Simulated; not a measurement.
# SiC(111) slab, H on both faces (350 atoms): from LDA to hybrid functionals, part 2 of 3

Wanted: a ladder of functionals for SiC(111) slab, H on both faces (350 atoms) at one geometry.

Kohn-Sham DFT, PBE+D4, PAW (set soft_2), plane waves.

The cell: 150 Si, 150 C and 50 H. Beside vacuum, support functions can miss their usual error bounds without a warning. The Brillouin zone is sampled at Γ only, in a cell whose shortest periodic width is 13 Å.

So far. Step 3 (Functional HSE06+D4): Forces differ from the reference by 51 meV/Å r.m.s., 8.0 % of their size; the gap by +0.93 eV. It took 41 s and 19 cycles; the reference's time can't be set against it, since the two runs asked for unlike analyses. Step 4 (Functional r2SCAN+D4 (500 eV)): Forces differ from the reference by 52 meV/Å r.m.s., 8.2 % of their size; the gap by +0.35 eV.

## Step 5: Functional LDA (no dispersion)

LDA has no gradient correction and tends to overbind. Besides, the dispersion term is dropped.

This step: Kohn-Sham DFT, LDA, PAW (set soft_2), plane waves.

Contents of input.yaml:

```yaml
crystal:
  lattice:
    - [15.41493, 0.0, 0.0]
    - [7.70746, 13.34972, 0.0]
    - [0.0, 0.0, 25.78555]
  atoms:
    [... the 350 atom lines of step 2 ...]
kpoints:
  mp_grid: { grid: [1, 1, 1] }
hamiltonian:
  xc: lda
scf:
  occupations: { method: fermi_dirac, width: 0.025 }
output:
  forces: true
  populations: true
  dos:
    method: { smearing: { sigma: 0.08 } }
    de: 0.1
    projected:
      site_lists:
        C: [C]
        H: [H]
        Si: [Si]
        hydrogen: [300, 301, 302, 303, 304, 305, 306, 307, 308, 309, 310, 311, 312, 313, 314, 315, 316, 317, 318, 319, 320, 321, 322, 323, 324, 325, 326, 327, 328, 329, 330, 331, 332, 333, 334, 335, 336, 337, 338, 339, 340, 341, 342, 343, 344, 345, 346, 347, 348, 349]
  eigenvalues: true
```

The run is started by

```
dft run input.yaml --threads 32 --pin off --max-ram 143360MiB --backend cuda --events-out ev --progress --plain --runs-dir out
```

Log:

```text
[...]
GPU FFT provider: cuFFT
GPU libraries: cuBLAS 13.8.1, cuFFT 12.4.0, cuSOLVER 12.3.2
[...]
Crystal: 350 atoms, lattice volume = 5306.279 Å³
Basis set: ecut = 420 eV, 103683 PW (Γ)
Bands: 975, of which v1, the nominal top of the filled ones, is band 625 counted from 1 (624 counted from 0)
Symmetry: 1 space group operations
[...]
k-points: 1
[...]
GPU buffer pool allocated for 2099520 grid points (all kernels)
[...]
SCF iter   1: F=—  HF=-128598.445600 eV  |F-HF|=—  |Δ(HF+E_count)|=         —  Δρ=6.29e-3  dr2=4.70e0  ethr=1.77e-3  ⟨swp⟩=7.0  Hψ=4977  notcnv=0  defer=318
[...]
SCF iter   8: F=—  HF=-128597.452367 eV  |F-HF|=—  |Δ(HF+E_count)|=   2.91e-7  Δρ=1.85e-6  dr2=2.58e-7  ethr=2.98e-10  ⟨swp⟩=2.0  Hψ=1255  notcnv=0  defer=344
SCF iter   9: F=-128597.452367 eV  HF=-128597.452367 eV  |F-HF|=1.92e-8  |Δ(HF+E_count)|=   5.47e-8  Δρ=6.23e-7  dr2=3.41e-8  ethr=8.00e-12  ⟨swp⟩=28.0  Hψ=9236  notcnv=0
SCF 1 converged in 9 iterations: F = -128597.452367 eV  dr2 = 3.41e-8
[...]
SCF converged after 9 iterations
Free energy (F): -128597.452367 eV
[...]
Internal energy: -128597.452367 eV  (E = F + TS)
E sigma→0 (E₀):  -128597.452367 eV
Fermi energy:    4.478577 eV
[...]
Σ components = -128597.452367   (vs F -128597.452367, Δ=0.00e0)
--- Forces (eV/Å), atoms counted from 1 ---
[... 350 lines of forces left out ...]
  max |Σ_I F_I| component: 2.37e-3 eV/Å
--- Band table (eV) ---
[... left out ...]
--- Löwdin populations: 350 sites ---
  site symbol       q [e]
[... 350 lines, one an atom, left out ...]
  spilling = 0.009949 (of n_electrons = 1250.000000)
```

Elapsed: 4.4 s, on 1 × NVIDIA GB200 with 32 threads of Arm Neoverse V2, shared host; peak memory 2.1 GiB.

That memory is the host's; the program planned up to 15.7 GiB on the GPU.

Keys that differ from the reference: hamiltonian.dispersion removed and hamiltonian.xc = "lda".

Forces differ from the reference by 72 meV/Å r.m.s., 11 % of their size; the gap by -0.034 eV.

## Step 6: Functional HSE06+D4, support functions

HSE06 mixes in a quarter of exact exchange at short range, which counters self-interaction, at a higher cost. Besides, the parameters of the dispersion term change with the functional and the basis becomes support functions.

This step: Kohn-Sham DFT, HSE06+D4, PAW (set soft_2), localised support functions (medium).

input.yaml, the sections that differ from step 5:

```yaml
hamiltonian:
  xc: hse06
  dispersion: d4
scf:
  occupations: { method: fermi_dirac, width: 0.025 }
  eigensolver: { kind: { support_functions: { accuracy: medium } } }
  mixing: { beta: 0.2 }
  max_iter: 150
output:
  forces: true
  populations: true
  dos:
    method: { smearing: { sigma: 0.08 } }
    de: 0.1
    projected:
      site_lists:
        C: [C]
        H: [H]
        Si: [Si]
        hydrogen: [300, 301, 302, 303, 304, 305, 306, 307, 308, 309, 310, 311, 312, 313, 314, 315, 316, 317, 318, 319, 320, 321, 322, 323, 324, 325, 326, 327, 328, 329, 330, 331, 332, 333, 334, 335, 336, 337, 338, 339, 340, 341, 342, 343, 344, 345, 346, 347, 348, 349]
# crystal, kpoints: as in step 5
```

Log:

```text
Warning: scf.eigensolver.kind.support_functions: disabling space-group detection — the functions' gradient is summed over unrotated k-points, so no spatial operation reduces the k-mesh or symmetrises the density; time reversal is kept, so that k and −k are solved as one point where they differ and the mesh holds both, and exact exchange and, on two spinor components, a DFT+U term hold to it where the run has them: [...]
settings of this run that can trade accuracy for cost: scf.eigensolver.kind.support_functions [...]
[...]
GPU FFT provider: cuFFT
GPU libraries: cuBLAS 13.8.1, cuFFT 12.4.0, cuSOLVER 12.3.2
[...]
Crystal: 350 atoms, lattice volume = 5306.279 Å³
Basis set: ecut = 420 eV, 103683 PW (Γ), exchange–correlation on 216×216×360 points (8 copies of the dense FFT grid, shifted against one another)
Bands: 750, of which v1, the nominal top of the filled ones, is band 625 counted from 1 (624 counted from 0)
Symmetry: 1 space group operations
k-points: 1
[...]
GPU buffer pool allocated for 2099520 grid points (all kernels)
Eigensolver: Support functions (medium, 72×72×120 points, laid for a spacing of at most 0.228497 Å, radius 3.745309 Å, up to 3.999224 Å in less dense regions, 82 sites without an atom, 3 species' potentials softened for the grid, 3 wholly corrected for its errors in the mean over positions, [...]
[...]
Frozen-core exchange: fock
SCF iter   1: F=—  HF=-134288.261513 eV  |F-HF|=—  |Δ(HF+E_count)|=         —  Δρ=1.27e-1  dr2=1.07e3  ethr=1.00e-1
[...]
SCF iter  17: F=—  HF=-134040.239135 eV  |F-HF|=—  |Δ(HF+E_count)|=   1.05e-3  Δρ=5.16e-6  dr2=1.70e-6  ethr=9.32e-10  κ⁻¹=3.4e-6(r=8)
SCF iter  18: F=-134040.239140 eV  HF=-134040.239140 eV  |F-HF|=1.55e-8  |Δ(HF+E_count)|=   4.06e-6  Δρ=2.83e-6  dr2=5.67e-7  ethr=1.36e-10
No other occupation of the levels around the gap (2.648 eV) was tried. Of the excitations found among 13 occupied and 13 unoccupied levels over 4.39 eV the one that comes closest to being self-consistent, from an occupied level near C atom 61 (99 % of it band 624) into an unoccupied one near Si atom 126 (95 % of it band 625), [...]
SCF 1 converged in 18 iterations: F = -134040.263796 eV  dr2 = 5.67e-7
[...]
output.dos: on the support functions the solved levels are converged up to 3.888 eV from the Fermi level, so that the curves end at 3.418 eV, below the run's highest bands: a larger scf.n_extra_bands or scf.max_iter (beside forces or a stress its default or more) can extend them
SCF converged after 18 iterations
[...]
Free energy (F): -134040.263796 eV
Frozen-core exchange: fock
[...]
Internal energy: -134040.263796 eV  (E = F + TS)
E sigma→0 (E₀):  -134040.263796 eV
Fermi energy:    4.547122 eV
[...]
Σ components = -134040.263796   (vs F -134040.263796, Δ=0.00e0)
Long-range exchange: its coarse grid errs by some 2.9e-3 eV a cell, by an estimate without the compensation charges of PAW files and what lies past its reach
--- Forces (eV/Å), atoms counted from 1 ---
[... 350 lines of forces left out ...]
  max |Σ_I F_I| component: 6.92e-2 eV/Å
--- Band table (eV) ---
[... left out ...]
  guard bands above this table: 77 of the run's 750 bands (output.publish_guard_bands: true publishes all)
--- Löwdin populations: 350 sites ---
  site symbol       q [e]
[... 350 lines, one an atom, left out ...]
  spilling = 0.010763 (of n_electrons = 1250.000000)
```

It took 22 s on 1 × NVIDIA GB200 with 32 threads; peak memory 4.2 GiB; 95 s of CPU time.

That memory is the host's; the program planned up to 18.8 GiB on the GPU.

The program notes that the band table was not solved further than the SCF left it and it switched symmetry off.

Keys that differ from the reference: hamiltonian.xc = "hse06", support_functions.accuracy = "medium", scf.max_iter = 150 and scf.mixing.beta = 0.2.

Forces differ from the reference by 52 meV/Å r.m.s., 8.2 % of their size; the gap by +0.93 eV. It took 22 s and 18 cycles; the reference's time can't be set against it, since the two runs asked for unlike analyses. Against plane waves with the same functional the forces differ by 2.1 meV/Å r.m.s.

## Step 7: Functional PBE0+D4

PBE0 mixes in a quarter of exact exchange at all ranges. Besides, the parameters of the dispersion term change with the functional.

This step: Kohn-Sham DFT, PBE0+D4, PAW (set soft_2), plane waves.

input.yaml, the sections that differ from step 6:

```yaml
hamiltonian:
  xc: pbe0
  dispersion: d4
scf:
  occupations: { method: fermi_dirac, width: 0.025 }
output:
  forces: true
  populations: true
  dos:
    method: { smearing: { sigma: 0.08 } }
    de: 0.1
    projected:
      site_lists:
        C: [C]
        H: [H]
        Si: [Si]
        hydrogen: [300, 301, 302, 303, 304, 305, 306, 307, 308, 309, 310, 311, 312, 313, 314, 315, 316, 317, 318, 319, 320, 321, 322, 323, 324, 325, 326, 327, 328, 329, 330, 331, 332, 333, 334, 335, 336, 337, 338, 339, 340, 341, 342, 343, 344, 345, 346, 347, 348, 349]
  eigenvalues: true
# crystal, kpoints: as in step 6
```

Log:

```text
[...]
GPU FFT provider: cuFFT
GPU libraries: cuBLAS 13.8.1, cuFFT 12.4.0, cuSOLVER 12.3.2
[...]
Crystal: 350 atoms, lattice volume = 5306.279 Å³
Basis set: ecut = 420 eV, 103683 PW (Γ), exchange–correlation on 216×216×360 points (8 copies of the dense FFT grid, shifted against one another)
Bands: 975, of which v1, the nominal top of the filled ones, is band 625 counted from 1 (624 counted from 0)
Symmetry: 1 space group operations
[...]
k-points: 1
[...]
GPU buffer pool allocated for 2099520 grid points (all kernels)
[...]
SCF iter   1: F=—  HF=-133946.002310 eV  |F-HF|=—  |Δ(HF+E_count)|=         —  Δρ=3.27e-3  dr2=4.06e0  ethr=1.77e-3  ⟨swp⟩=13.0  Hψ=7123  notcnv=0  reapply=1
[...]
SCF iter   6: F=—  HF=-133945.391799 eV  |F-HF|=—  |Δ(HF+E_count)|=   1.50e-3  Δρ=9.36e-5  dr2=9.90e-4  ethr=1.83e-7  ⟨swp⟩=6.0  Hψ=2031  notcnv=0  defer=33
SCF iter   7: F=-133945.392000 eV  HF=-133945.392015 eV  |F-HF|=1.49e-5  |Δ(HF+E_count)|=   2.15e-4  Δρ=4.27e-5  dr2=1.61e-4  ethr=7.92e-8  ⟨swp⟩=8.0  Hψ=1912  notcnv=0  defer=11
SCF 1 stopped early in 7 iterations: F = -133945.392000 eV  dr2 = 1.61e-4
[...]
GPU FFT provider: cuFFT
GPU libraries: cuBLAS 13.8.1, cuFFT 12.4.0, cuSOLVER 12.3.2
[...]
GPU buffer pool allocated for 2099520 grid points (all kernels)
[...]
Exchange kernel: α = 0.2500, full range, Wigner–Seitz truncation, v(0) = 10088.2898 eV·Å³, q-mesh 1×1×1, nearest image of the exchange supercell L = 15.41 Å, pair-density grid 64×64×120, without the augmentation charges, whose exchange is taken in its separable form (sized by the pseudopotential files, [...]
Frozen-core exchange: fock
SCF iter   1: F=—  HF=-134077.106157 eV  |F-HF|=—  |Δ(HF+E_count)|=         —  Δρ=4.29e-3  dr2=5.74e-1  ethr=1.29e-7  ⟨swp⟩=20.0  Hψ=8804  notcnv=50  reapply=1
[...]
SCF iter   6: F=—  HF=-134077.436490 eV  |F-HF|=—  |Δ(HF+E_count)|=   9.30e-3  Δρ=1.03e-4  dr2=6.45e-4  ethr=1.29e-7  ⟨swp⟩=6.0  Hψ=2801  notcnv=0  defer=9
SCF iter   7: F=-134077.436285 eV  HF=-134077.436345 eV  |F-HF|=6.04e-5  |Δ(HF+E_count)|=   1.45e-4  Δρ=3.58e-5  dr2=1.55e-4  ethr=4.63e-8  ⟨swp⟩=4.0  Hψ=1627  notcnv=0
SCF 2 stopped early in 7 iterations: F = -134077.436285 eV  dr2 = 1.55e-4
[...]
hybrid outer 1: dexx = +5.885e-1 eV, tail = 4.31e-4 eV
GPU FFT provider: cuFFT
GPU libraries: cuBLAS 13.8.1, cuFFT 12.4.0, cuSOLVER 12.3.2
[...]
GPU buffer pool allocated for 2099520 grid points (all kernels)
[...]
Frozen-core exchange: fock
SCF iter   1: F=—  HF=-134077.432975 eV  |F-HF|=—  |Δ(HF+E_count)|=         —  Δρ=2.39e-5  dr2=8.01e-5  ethr=1.72e-7  ⟨swp⟩=20.0  Hψ=4482  notcnv=14  reapply=1
[...]
SCF iter   5: F=—  HF=-134077.432961 eV  |F-HF|=—  |Δ(HF+E_count)|=   5.90e-7  Δρ=1.29e-6  dr2=3.67e-7  ethr=1.02e-11  ⟨swp⟩=8.0  Hψ=3352  notcnv=0  defer=81
SCF iter   6: F=-134077.432961 eV  HF=-134077.432961 eV  |F-HF|=2.48e-8  |Δ(HF+E_count)|=   7.22e-8  Δρ=3.57e-7  dr2=2.77e-8  ethr=1.02e-11  ⟨swp⟩=7.0  Hψ=2207  notcnv=0  defer=31
SCF 3 converged in 6 iterations: F = -134077.432961 eV  dr2 = 2.77e-8
[...]
Free energy (F): -134077.432961 eV
Frozen-core exchange: fock
[...]
Internal energy: -134077.432961 eV  (E = F + TS)
E sigma→0 (E₀):  -134077.432961 eV
Fermi energy:    4.534867 eV
[...]
Σ components = -134077.432961   (vs F -134077.432961, Δ=2.91e-11)
--- Forces (eV/Å), atoms counted from 1 ---
[... 350 lines of forces left out ...]
  max |Σ_I F_I| component: 6.20e-5 eV/Å
--- Band table (eV) ---
[... left out ...]
--- Löwdin populations: 350 sites ---
  site symbol       q [e]
[... 350 lines, one an atom, left out ...]
  spilling = 0.010755 (of n_electrons = 1250.000000)
```

Wall time 40 s (1 × NVIDIA GB200 with 32 threads); peak memory 7.1 GiB.

That memory is the host's; the program planned up to 22.1 GiB on the GPU.

Forces differ from the reference by 53 meV/Å r.m.s., 8.3 % of their size; the gap by +1.7 eV. It took 40 s and 20 cycles; the reference's time can't be set against it, since the two runs asked for unlike analyses.

## Step 8: Functional PBEsol+D4

PBEsol restores the gradient expansion of exchange for slowly varying densities and usually gives shorter bonds in solids than PBE. Besides, the parameters of the dispersion term change with the functional.

This step: Kohn-Sham DFT, PBEsol+D4, PAW (set soft_2), plane waves.

Edit input.yaml of step 7 so:

```diff
@@ -10,3 +10,3 @@
 hamiltonian:
-  xc: pbe0
+  xc: pbesol
   dispersion: d4
```

Log:

```text
[...]
GPU FFT provider: cuFFT
GPU libraries: cuBLAS 13.8.1, cuFFT 12.4.0, cuSOLVER 12.3.2
[...]
Crystal: 350 atoms, lattice volume = 5306.279 Å³
Basis set: ecut = 420 eV, 103683 PW (Γ), exchange–correlation on 216×216×360 points (8 copies of the dense FFT grid, shifted against one another)
Bands: 975, of which v1, the nominal top of the filled ones, is band 625 counted from 1 (624 counted from 0)
Symmetry: 1 space group operations
[...]
k-points: 1
[...]
GPU buffer pool allocated for 2099520 grid points (all kernels)
[...]
SCF iter   1: F=—  HF=-131129.232156 eV  |F-HF|=—  |Δ(HF+E_count)|=         —  Δρ=6.07e-3  dr2=5.57e0  ethr=1.77e-3  ⟨swp⟩=7.0  Hψ=4988  notcnv=0  defer=317
[...]
SCF iter   8: F=—  HF=-131128.151432 eV  |F-HF|=—  |Δ(HF+E_count)|=   1.75e-6  Δρ=1.58e-6  dr2=1.86e-7  ethr=1.66e-10  ⟨swp⟩=2.0  Hψ=1248  notcnv=0  defer=344
SCF iter   9: F=-131128.151433 eV  HF=-131128.151433 eV  |F-HF|=1.56e-8  |Δ(HF+E_count)|=   6.81e-8  Δρ=5.35e-7  dr2=2.91e-8  ethr=8.00e-12  ⟨swp⟩=49.0  Hψ=9130  notcnv=0
SCF 1 converged in 9 iterations: F = -131128.151433 eV  dr2 = 2.91e-8
[...]
SCF converged after 9 iterations
Free energy (F): -131128.151433 eV
[...]
Internal energy: -131128.151433 eV  (E = F + TS)
E sigma→0 (E₀):  -131128.151433 eV
Fermi energy:    4.621212 eV
[...]
Σ components = -131128.151433   (vs F -131128.151433, Δ=0.00e0)
--- Forces (eV/Å), atoms counted from 1 ---
[... 350 lines of forces left out ...]
  max |Σ_I F_I| component: 1.36e-4 eV/Å
--- Band table (eV) ---
[... left out ...]
--- Löwdin populations: 350 sites ---
  site symbol       q [e]
[... 350 lines, one an atom, left out ...]
  spilling = 0.010112 (of n_electrons = 1250.000000)
```

Wall time 5.3 s (1 × NVIDIA GB200 with 32 threads); peak memory 2.2 GiB; 42 s of CPU time.

That memory is the host's; the program planned up to 15.6 GiB on the GPU.

Forces differ from the reference by 42 meV/Å r.m.s., 6.6 % of their size; the gap by -0.100 eV.

## Step 9: Functional B3LYP+D4

B3LYP mixes in a fifth of exact exchange at all ranges, with LYP correlation. Besides, the parameters of the dispersion term change with the functional.

This step: Kohn-Sham DFT, B3LYP+D4, PAW (set soft_2), plane waves.

Edit input.yaml of step 8 so:

```diff
@@ -10,3 +10,3 @@
 hamiltonian:
-  xc: pbesol
+  xc: b3lyp
   dispersion: d4
```

Log:

```text
[...]
GPU FFT provider: cuFFT
GPU libraries: cuBLAS 13.8.1, cuFFT 12.4.0, cuSOLVER 12.3.2
[...]
Crystal: 350 atoms, lattice volume = 5306.279 Å³
Basis set: ecut = 420 eV, 103683 PW (Γ), exchange–correlation on 216×216×360 points (8 copies of the dense FFT grid, shifted against one another)
Bands: 975, of which v1, the nominal top of the filled ones, is band 625 counted from 1 (624 counted from 0)
Symmetry: 1 space group operations
[...]
k-points: 1
[...]
GPU buffer pool allocated for 2099520 grid points (all kernels)
[...]
SCF iter   1: F=—  HF=-134649.996753 eV  |F-HF|=—  |Δ(HF+E_count)|=         —  Δρ=1.12e-2  dr2=1.07e1  ethr=1.77e-3  ⟨swp⟩=12.0  Hψ=7148  notcnv=0  reapply=1
[...]
SCF iter   6: F=—  HF=-134647.064850 eV  |F-HF|=—  |Δ(HF+E_count)|=   1.08e-3  Δρ=1.27e-4  dr2=1.38e-3  ethr=2.69e-6  ⟨swp⟩=10.0  Hψ=3272  notcnv=0  defer=56
SCF iter   7: F=-134647.065895 eV  HF=-134647.065580 eV  |F-HF|=3.15e-4  |Δ(HF+E_count)|=   7.30e-4  Δρ=7.95e-5  dr2=3.02e-4  ethr=1.10e-7  ⟨swp⟩=9.0  Hψ=2622  notcnv=0  defer=50
SCF 1 stopped early in 7 iterations: F = -134647.065895 eV  dr2 = 3.02e-4
[...]
GPU FFT provider: cuFFT
GPU libraries: cuBLAS 13.8.1, cuFFT 12.4.0, cuSOLVER 12.3.2
[...]
GPU buffer pool allocated for 2099520 grid points (all kernels)
[...]
Frozen-core exchange: fock
SCF iter   1: F=—  HF=-134818.313609 eV  |F-HF|=—  |Δ(HF+E_count)|=         —  Δρ=3.59e-3  dr2=4.10e-1  ethr=2.42e-7  ⟨swp⟩=20.0  Hψ=8037  notcnv=16  reapply=1
[...]
SCF iter   7: F=—  HF=-134818.510577 eV  |F-HF|=—  |Δ(HF+E_count)|=   3.90e-3  Δρ=5.56e-5  dr2=1.94e-4  ethr=9.23e-8  ⟨swp⟩=5.0  Hψ=2442  notcnv=0
SCF iter   8: F=-134818.510535 eV  HF=-134818.510538 eV  |F-HF|=3.48e-6  |Δ(HF+E_count)|=   3.85e-5  Δρ=1.29e-5  dr2=2.89e-5  ethr=1.38e-8  ⟨swp⟩=7.0  Hψ=2126  notcnv=0  defer=2
SCF 2 stopped early in 8 iterations: F = -134818.510535 eV  dr2 = 2.89e-5
[...]
hybrid outer 1: dexx = +3.215e-1 eV, tail = 1.01e-4 eV
GPU FFT provider: cuFFT
GPU libraries: cuBLAS 13.8.1, cuFFT 12.4.0, cuSOLVER 12.3.2
[...]
GPU buffer pool allocated for 2099520 grid points (all kernels)
[...]
Frozen-core exchange: fock
SCF iter   1: F=—  HF=-134818.508541 eV  |F-HF|=—  |Δ(HF+E_count)|=         —  Δρ=1.20e-5  dr2=2.99e-5  ethr=4.04e-8  ⟨swp⟩=20.0  Hψ=4735  notcnv=15  reapply=1
[...]
SCF iter   4: F=-134818.508535 eV  HF=-134818.508535 eV  |F-HF|=5.21e-9  |Δ(HF+E_count)|=   2.08e-8  Δρ=8.64e-7  dr2=3.52e-8  ethr=3.07e-11  ⟨swp⟩=7.0  Hψ=2287  notcnv=0  defer=29
SCF 3 converged in 4 iterations: F = -134818.508535 eV  dr2 = 3.52e-8
[...]
Free energy (F): -134818.508536 eV
Frozen-core exchange: fock
[...]
Internal energy: -134818.508536 eV  (E = F + TS)
E sigma→0 (E₀):  -134818.508536 eV
Fermi energy:    4.821119 eV
[...]
Σ components = -134818.508536   (vs F -134818.508536, Δ=0.00e0)
--- Forces (eV/Å), atoms counted from 1 ---
[... 350 lines of forces left out ...]
  max |Σ_I F_I| component: 6.16e-4 eV/Å
--- Band table (eV) ---
[... left out ...]
--- Löwdin populations: 350 sites ---
  site symbol       q [e]
[... 350 lines, one an atom, left out ...]
  spilling = 0.010786 (of n_electrons = 1250.000000)
```

It took 40 s on 1 × NVIDIA GB200 with 32 threads; peak memory 7 GiB.

That memory is the host's; the program planned up to 22.1 GiB on the GPU.

Forces differ from the reference by 80 meV/Å r.m.s., 13 % of their size; the gap by +1.6 eV. It took 40 s and 19 cycles; the reference's time can't be set against it, since the two runs asked for unlike analyses.

[end of part 2 of 3]

[Logs are printed without paths, hosts, clocks, repeated set-up lines and the standing remarks that a program may print on its own settings, such as how far it seeks lower states.]

[Hosts, paths, dates, database ids (printed as entryN), source tags and the programs' standing remarks are cut or masked in the printed files.]
